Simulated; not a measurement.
## From PBEsol to G0W0: SnC (honeycomb monolayer)

Wanted: the fundamental gap of SnC (honeycomb monolayer) with a many-body correction, and what it costs.

Method: PBEsol, then G0W0 on it, plane waves, PAW.

This is a report of a sequence of runs, with most program output left out.

### Step 1. Set-up

The cell holds 2 atoms: 1 Sn and 1 C. Its edges and angles: a = 3.556 Å, b = 3.556 Å, c = 23.200 Å, α = 90.0°, β = 90.0°, γ = 120.0°. Vacuum lies along c.

The structure was relaxed with PBEsol-D3(BJ). The runs that relaxed it are not among those shown. The Coulomb interaction is cut off across the vacuum.

### Step 2. Bands along the symmetry lines

The cheap functional maps the bands first; the places of the edges decide which points the dearer methods must see.

This step: DFT, PBEsol, plane waves, PAW; PAW set soft_1.

File input.yaml:

```yaml
crystal:
  lattice:
    - [3.5557480659, 0.0, 0.0]
    - [-1.7778740329, 3.0793681545, 0.0]
    - [0.0, 0.0, 23.2]
  atoms:
    - { symbol: Sn, position: [0.3333333333, 0.6666666667, 0.5] }
    - { symbol: C, position: [0.6666666667, 0.3333333333, 0.5] }
  periodic: [true, true, false]
kpoints:
  mp_grid: { grid: [6, 6, 1] }
  band_path:
    path:
      - [0, 0, 0]
      - [0.5, 0, 0]
      - [0.3333333333333, 0.3333333333333, 0]
      - [0, 0, 0]
    npoints: 10
hamiltonian:
  xc: pbesol
  pseudopotentials: { kind: paw, paw: { folder: soft_1 }, xc_functional: pbe }
scf:
  occupations: { method: fermi_dirac, width: 0.02 }
  n_extra_bands: 4
output:
  eigenvalues: true
  write_density: true
  write_potential: true
  elf: true
  volumetric_format: npy
```

On the command line:

```bash
$ dft run input.yaml --threads 8 --pin off --max-ram 17510MiB --backend cpu --events-out ev --progress --plain --runs-dir out
```

The job ended after 1.1 s (8 threads of AMD EPYC 7B13 (Zen 3), shared host; peak memory 0.54 GiB).

This step gave:

| Item | Value |
| --- | --- |
| filled bands | 9 |
| gap | 1.161 eV |
| valence top at | K |
| conduction bottom at | Γ |
| least direct gap | 1.766 eV |
| cell height | 23.2 Å |
| thickness between outer atoms | 0 Å |
| ionisation potential (top face) | 4.614 eV |
| electron affinity (top face) | 3.454 eV |

The gap is indirect, with the least direct gap 0.61 eV higher.

The electronic bands at the labelled points (eV, zero at the top of the highest nominally filled band):

| point | band 6 | band 7 | band 8 | band 9 | band 10 | band 11 | band 12 | band 13 |
| --- | --- | --- | --- | --- | --- | --- | --- | --- |
| Γ | -12.46 | -3.08 | -0.61 | -0.61 | 1.16 | 4.09 | 4.11 | 5.22 |
| halfway | -11.66 | -4.23 | -2.18 | -1.74 | 2.81 | 4.07 | 4.88 | 5.68 |
| M | -10.04 | -7.35 | -2.60 | -0.57 | 2.24 | 2.84 | 6.52 | 7.45 |
| halfway | -9.83 | -7.24 | -3.78 | -0.35 | 2.22 | 4.24 | 6.69 | 7.00 |
| K | -9.49 | -7.22 | -4.77 | 0.00 | 2.07 | 5.33 | 6.38 | 7.34 |
| halfway | -11.39 | -4.66 | -2.53 | -1.89 | 3.52 | 3.87 | 5.43 | 5.92 |
| Γ | -12.46 | -3.08 | -0.61 | -0.61 | 1.16 | 4.09 | 4.11 | 5.22 |

Electrostatic potential energy in the ca plane at fractional y = 0.333, with atoms of C within 0.2 Å of it. With pseudopotentials it is smooth inside the atoms' cores, unlike the true potential.

Ten even steps from '0' (-15 eV) to '9' (0 eV), each cell a mean:
```
99999999999999999999753579999999999999999999
99999999999999999999500059999999999999999999
99999999999999999999300029999999999999999999
99999999999999999999400039999999999999999999
99999999999999999999721279999999999999999999
99999999999999999998754578999999999999999999
99999999999999999987520257899999999999999999
99999999999999999987510147899999999999999999
99999999999999999998642468999999999999999999
```
Columns run along c (16.0 Å, from fractional 0.16 to 0.84 of the cell; values clipped at the 3rd and 97th percentile), rows up along a (3.6 Å). Atoms in or near the plane, at fractional coordinates: C at (0.50, 0.67).

Valence density in the ca plane at fractional y = 0.333, with atoms of C within 0.2 Å of it. It is the smooth field of the valence electrons, not physical close to the nuclei.

Values in e/Å³, 5 rows by 16 columns, each cell a mean:
```
0.0 0.0 0.0 0.0 0.0 0.0 0.0 0.4 0.7 0.1 0.0 0.0 0.0 0.0 0.0 0.0
0.0 0.0 0.0 0.0 0.0 0.0 0.0 0.8 1.3 0.2 0.0 0.0 0.0 0.0 0.0 0.0
0.0 0.0 0.0 0.0 0.0 0.0 0.0 0.5 0.8 0.1 0.0 0.0 0.0 0.0 0.0 0.0
0.0 0.0 0.0 0.0 0.0 0.0 0.0 0.2 0.3 0.1 0.0 0.0 0.0 0.0 0.0 0.0
0.0 0.0 0.0 0.0 0.0 0.0 0.0 0.2 0.3 0.1 0.0 0.0 0.0 0.0 0.0 0.0
```
Columns run along c (16.0 Å, from fractional 0.16 to 0.84 of the cell), rows up along a (3.6 Å). Atoms in or near the plane, at fractional coordinates: C at (0.50, 0.67).

### Step 3. G0W0 on the 6×6×1 mesh

G0W0 replaces the xc potential by the self-energy, built once from these orbitals. Only a window of levels is corrected, while the sums run over the empty bands that the input names. This step takes PAW set soft_1 files.

This step: G0W0 on PBEsol, plane waves, PAW; PAW set soft_1.

input.yaml, the sections that differ from step 2:

```yaml
kpoints:
  mp_grid: { grid: [6, 6, 1] }
scf:
  occupations: { method: fixed }
  convergence: { dr2_threshold: 1.0e-10 }
gw:
  n_empty_bands: 374
  ecut_chi: 75.0
  qp_bands: [v2, c2]
  qp_kpoints: band_edges
  screening: { model: contour_deformation }
# crystal, hamiltonian: as in step 2
# output: removed
```

Wall time 51 s (8 threads); peak memory 4.6 GiB.

Numbers from this step:

* bands summed: 383
* plane waves in the screening matrix: 399
* q-points in the mesh: 36
* G0W0 gap on the mesh: 2.284 eV
* k of the valence top: 0.3333, 0.3333, 0
* k of the conduction bottom: 0, 0, 0
* starting gap on the mesh: 1.161 eV
* Z at the valence top: 0.6900
* Z at the conduction bottom: 0.7291
* least direct G0W0 gap on the computed points: 2.860 eV

The gap on the mesh goes from 1.16 eV to 2.28 eV, a correction of +1.12 eV. Between the two edge states, bare exchange in place of the xc potential would open the gap by 5.91 eV, and correlation takes back 4.79 eV.

Limits: finite bands, cutoff and mesh; coarse mesh for a sheet; no spin-orbit coupling. v1 is the top filled band, c1 the lowest empty one. The levels before and after the correction (eV, zero at the valence-band top of each column):

|  | conduction bottom | valence top |
| --- | --- | --- |
| Kohn-Sham | 1.16 | 0.00 |
| G0W0 | 2.28 | 0.00 |

|  | level | occupation | energy (eV) |
| --- | --- | --- | --- |
| Kohn-Sham | Γ v2-v1 | 2 | -0.605 |
| Kohn-Sham | Γ c1 | 0 | 1.161 |
| Kohn-Sham | Γ c2 | 0 | 4.086 |
| Kohn-Sham | (0.333 0.333 0) v2 | 2 | -4.767 |
| Kohn-Sham | (0.333 0.333 0) v1 | 2 | 0.000 |
| Kohn-Sham | (0.333 0.333 0) c1 | 0 | 2.074 |
| Kohn-Sham | (0.333 0.333 0) c2 | 0 | 5.331 |
| G0W0 | Γ v2-v1 | 2 | -0.576 |
| G0W0 | Γ c1 | 0 | 2.284 |
| G0W0 | Γ c2 | 0 | 4.646 |
| G0W0 | (0.333 0.333 0) v2 | 2 | -4.828 |
| G0W0 | (0.333 0.333 0) v1 | 2 | 0.000 |
| G0W0 | (0.333 0.333 0) c1 | 0 | 2.948 |
| G0W0 | (0.333 0.333 0) c2 | 0 | 6.518 |

The parts of the quasiparticle energy at the two band edges (eV; QP = start + Σx + Σc − Vxc):

| run | edge | start | Σx | Σc | Vxc | Z | QP |
| --- | --- | --- | --- | --- | --- | --- | --- |
| G0W0 | valence top | -4.61 | -15.47 | 1.46 | -13.60 | 0.69 | -5.02 |
| G0W0 | conduction bottom | -3.45 | -9.85 | -3.33 | -13.90 | 0.73 | -2.74 |

### Step 4. Spin-orbit coupling

Spin-orbit coupling can split or shift the edges; a non-collinear run measures by how much.

This step: DFT, PBEsol with spin-orbit coupling, plane waves, PAW; PAW set soft_1.

File input.yaml:

```yaml
crystal:
  lattice:
    - [3.5557480659, 0.0, 0.0]
    - [-1.7778740329, 3.0793681545, 0.0]
    - [0.0, 0.0, 23.2]
  atoms:
    - { symbol: Sn, position: [0.3333333333, 0.6666666667, 0.5] }
    - { symbol: C, position: [0.6666666667, 0.3333333333, 0.5] }
  periodic: [true, true, false]
kpoints:
  mp_grid: { grid: [6, 6, 1] }
  band_path:
    path: [[0.0, 0.0, 0.0], [0.5, 0.0, 0.0], [0.3333333333, 0.3333333333, 0.0]]
    npoints: 1
hamiltonian:
  xc: pbesol
  pseudopotentials: { kind: paw_fr, paw: { folder: soft_1 }, xc_functional: pbe }
scf:
  occupations: { method: fermi_dirac, width: 0.02 }
  n_extra_bands: 8
magnetization:
  noncollinear: true
  spin_orbit: true
output:
  eigenvalues: true
```

Elapsed: 2.7 s, on 8 threads; peak memory 1 GiB; 17 s of CPU time.

This step gave:

| Quantity | Value |
| --- | --- |
| gap | 1.159 eV |
| valence top at | K |
| conduction bottom at | Γ |
| least direct gap | 1.715 eV |
| cell height | 23.2 Å |
| thickness between outer atoms | 0 Å |
| ionisation potential (top face) | 4.610 eV |
| electron affinity (top face) | 3.451 eV |

The gap is that of PBEsol.

With spin-orbit coupling the PBEsol gap goes from 1.161 eV to 1.159 eV, a change of −0.002 eV, read at the same corners and edge points and on the mesh. Added to the G0W0 gap, 2.284 eV, it gives 2.282 eV.

### Step 5. Summary of results

```yaml
pbesol_gap: 1.16 eV, indirect
g0w0_gap_on_the_mesh: 2.28 eV, from k = (0.333, 0.333, 0.000) to k = Γ
with_the_spin_orbit_change: 2.28 eV
gw_settings: 6×6×1 mesh, 374 empty bands, screening to 75 eV, PAW set soft_1 files
known_limits: not at the basis limit; coarse mesh for a sheet
```

**Reading.** G0W0 changes the gap by +1.12 eV, from 1.16 eV to 2.28 eV on the mesh: the valence edge shifts by −0.41 eV and the conduction edge by +0.72 eV on the run's own scale; in a sheet such absolute shifts are far from their band limit. Z is 0.69 and 0.73 at the edges. The GW step took 51 s, about 45 times the 1.1 s of the PBEsol step. The run is at finite bands, cutoff and mesh; with a second rung (160 bands and 41 eV gave 2.17 eV, 383 bands and 75 eV 2.28 eV), a line in one over the bands estimates the limit at 2.37 eV on this mesh. The mesh in the plane is coarse for a sheet; gap and any exciton binding can still move on denser ones.

[Paths, hosts, dates, memory and timing lines, banners, echoed tables and standing remarks are left out of the program output.]

[Logs are printed without paths, hosts, clocks, repeated set-up lines and the standing remarks that a program may print on its own settings, such as how far it seeks lower states.]

[Runs of the session that timed out or met a known fault of the program may be left out.]

[Cells called generated may have been cut or substituted from an entry of the Crystallography Open Database or the Materials Project.]

[Hosts, paths, dates, database ids (printed as entryN), source tags and the programs' standing remarks are cut or masked in the printed files.]
